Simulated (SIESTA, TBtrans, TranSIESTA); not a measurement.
# Green-function transport: K chain with one Li atom in line, part 3 of 3

How does K chain with one Li atom in line carry current as the voltage rises? The current runs along the third cell vector; the first and last atoms are layers of the leads.

SIESTA 5.4.2, TranSIESTA 5.4.2 and TBtrans 5.4.2; PBE, numerical atomic orbitals (SZP), PseudoDojo norm-conserving files converted to PSML; Green functions with half-infinite leads (the session's first sound run).

So far, transmission at the Fermi level: step 4 (transmission at zero bias) 0.925; step 8 (bias 0.5 V) 0.877; step 10 (bias 0.75 V) 0.763; step 12 (bias 1 V) 0.741; step 14 (bias 1.25 V) 0.547.

### Step 16. Comparing the runs (continued)

The runs together. Table of potential energy less that at 0 V by z:

```
z (Å)  0.25 (eV)  0.5 (eV)  0.75 (eV)  1 (eV)  1.25 (eV)  1.5 (eV)
    0      0.125     0.250      0.374   0.499      0.624     0.749
    2      0.112     0.221      0.303   0.389      0.477     0.563
    4     0.0999     0.187      0.210   0.244      0.280     0.312
    6     0.0949     0.165      0.125   0.110     0.0930    0.0672
    8     0.0544    0.0588     -0.176  -0.356     -0.515    -0.691
   10     0.0255    0.0307     -0.166  -0.416     -0.603    -0.785
   12     0.0333    0.0720     0.0161  -0.175     -0.360    -0.496
   14     0.0117    0.0213   -0.00898  -0.104     -0.251    -0.412
   16    -0.0306   -0.0813     -0.207  -0.303     -0.388    -0.517
   18    0.00154   -0.0108     -0.153  -0.323     -0.475    -0.619
   20     0.0158    0.0311    -0.0374  -0.148     -0.285    -0.448
   22    -0.0330   -0.0766     -0.180  -0.294     -0.414    -0.545
   24    -0.0494    -0.128     -0.277  -0.415     -0.550    -0.682
   26    -0.0496    -0.132     -0.286  -0.435     -0.583    -0.741
   28    -0.0921    -0.206     -0.352  -0.497     -0.631    -0.751
   30     -0.106    -0.218     -0.324  -0.434     -0.540    -0.642
   32     -0.107    -0.215     -0.309  -0.406     -0.502    -0.596
   34     -0.116    -0.231     -0.334  -0.440     -0.545    -0.649
```

### Step 17. Transmission and current under bias, bias 1.5 V

This step: PBE, numerical atomic orbitals (SZP), PseudoDojo norm-conserving files converted to PSML; open system by non-equilibrium Green functions (TBtrans 5.4.2).

Input file TBT.fdf:

```
TS.Voltage 1.5 eV
%block TBT.k
  1 0 0 0.0
  0 1 0 0.0
  0 0 1 0.0
%endblock TBT.k
%block TBT.Contour.line
  from -2.0125 eV to 2.0125 eV
  delta 0.025 eV
  method mid-rule
%endblock TBT.Contour.line
TBT.T.Bulk true
TBT.DOS.Gf true
TBT.T.Eig 3
TBT.Elecs.Eta 0.0001 eV
TBT.DOS.A true
TBT.Current.Orb true
%include DEV.fdf
```

The run is started by

```
OMP_NUM_THREADS=1 mpirun -n 4 tbtrans TBT.fdf > main.tbt1.5.out
```

It took 0.64 s on 4 MPI ranks of Arm Neoverse V2, shared host; peak memory 0.2 GiB.

One spin; bias 1.5 V; set to 0 where a lead has no channel. The transmission by energy, zero at the mean Fermi level:

```
energy (eV)  transmission
     -2.000             0
     -1.900             0
     -1.800             0
     -1.700             0
     -1.600             0
     -1.500             0
     -1.400             0
     -1.300             0
     -1.200             0
     -1.100             0
     -1.000             0
     -0.900             0
     -0.800             0
     -0.700             0
     -0.600             0
     -0.500             0
     -0.400             0
     -0.300             0
     -0.200             0
     -0.100             0
      0.000             0
      0.100             0
      0.200         0.688
      0.300         0.808
      0.400         0.889
      0.500         0.934
      0.550         0.941
      0.600         0.937
      0.700         0.918
      0.800         0.920
      0.900       0.00283
      1.000        3.3e-4
      1.100        1.4e-4
      1.200        1.1e-4
      1.300        2.3e-4
      1.400         0.177
      1.500         0.234
      1.600         0.264
      1.700         0.282
      1.800         0.293
      1.900         0.299
      2.000         0.301
```

The current is 41.4 μA for both spins, so I/V is 0.356 G0. TBtrans prints one spin, half of that. It rests on the potential of the step before, which overshoots the leads' levels, so it shares that doubt.

### Step 18. Comparing the runs

Results by setting:

```
bias (V)  current (A, both spins)
    0.25                  1.77e-5
     0.5                  3.42e-5
    0.75                  3.88e-5
       1                  4.23e-5
    1.25                  4.40e-5
     1.5                  4.14e-5
```

The runs together. Transmission against energy, zero at the mean Fermi level:

```
energy (eV)    0.25      0.5    0.75       1     1.25      1.5
     -2.000       0        0       0       0        0        0
     -1.800       0        0       0       0        0        0
     -1.600       0        0       0       0        0        0
     -1.400       0        0       0       0        0        0
     -1.200       0        0       0       0        0        0
     -1.000       0        0       0       0        0        0
     -0.800       0        0       0       0        0        0
     -0.600       0        0       0       0        0        0
     -0.400   0.817        0       0       0        0        0
     -0.200   0.879    0.849   0.526       0        0        0
      0.000   0.916    0.877   0.763   0.741    0.547        0
      0.200   0.942    0.927   0.937   0.975    0.903    0.688
      0.400   0.971    0.977   0.999   0.974    0.925    0.889
      0.600   0.992    0.997   0.993   0.980    0.975    0.937
      0.775   1.000    1.000   0.996   0.994    0.964    0.916
      0.800   1.000    1.000   0.997   0.994    0.959    0.920
      0.825   1.000    1.000   0.998   0.992    0.955    0.921
      0.900   0.999    0.999   1.000   0.984    0.947  0.00283
      1.000   0.996    0.998   0.997   0.973  0.00719   3.3e-4
      1.200   0.988    0.997   0.955  8.8e-4   1.9e-4   1.1e-4
      1.400   0.992  0.00204  3.7e-4  1.6e-4   1.8e-4    0.177
      1.600  5.4e-4   2.6e-4  1.9e-4   0.135    0.236    0.264
      1.800   0.813     1.62   0.221   0.255    0.277    0.293
      1.825   0.830     1.25   0.222   0.257    0.278    0.295
      1.975   0.933    0.911   0.527   0.229    0.270    0.301
      2.000   0.951    0.912   0.486   0.216    0.266    0.301
```

### Step 19. The I-V curve

This step: PBE, numerical atomic orbitals (SZP), PseudoDojo norm-conserving files converted to PSML; open system by non-equilibrium Green functions (SIESTA post-processed).

The currents of all voltages are gathered, beside the estimate that a fixed zero-bias T(E) would give.

Table of current through one cell, both spins by bias:

```
bias (V)  self-consistent (μA)  from the zero-bias transmission (μA)
   0.000                     0                                     0
   0.250                  17.7                                  17.9
   0.500                  34.2                                  35.6
   0.750                  38.8                                  52.8
   1.000                  42.3                                  68.9
   1.250                  44.0                                  82.5
   1.500                  41.4                                  92.8
```

### Step 20. Results

* conductance, first run: 0.924 G₀
* current at 1.5 V, first run: 41.4 μA

In words: The junction conducts 0.924 G0 at zero bias and carries 41.4 μA at 1.5 V. The junction passes 92 % of what the lead's channels allow, close to ballistic. At 1.5 V the self-consistent current is 0.45 times what the zero-bias transmission gives. The current falls with rising bias somewhere in the sweep (negative differential resistance); finite bands of thin leads often cause that. Under bias the potential overshoots the leads' levels inside the junction. The geometry stands as built, unrelaxed. The open region's charge is off by over 0.1 electron in 3 of the runs shown, so levels there can be shifted. The leads are evenly spaced chains of single atoms, an idealisation: real ones can dimerise or buckle, and some carry moments. Of the session's 24 records, 8 are not shown: repeated electrode runs and relaxations, cycles of the same form as earlier ones, some side tests of settings, or summaries that rest on unsound runs.

[Logs are printed without paths, hosts, clocks, repeated set-up lines and the standing remarks that a program may print on its own settings, such as how far it seeks lower states.]

[Hosts, paths, dates, database ids (printed as entryN), source tags and the programs' standing remarks are cut or masked in the printed files.]
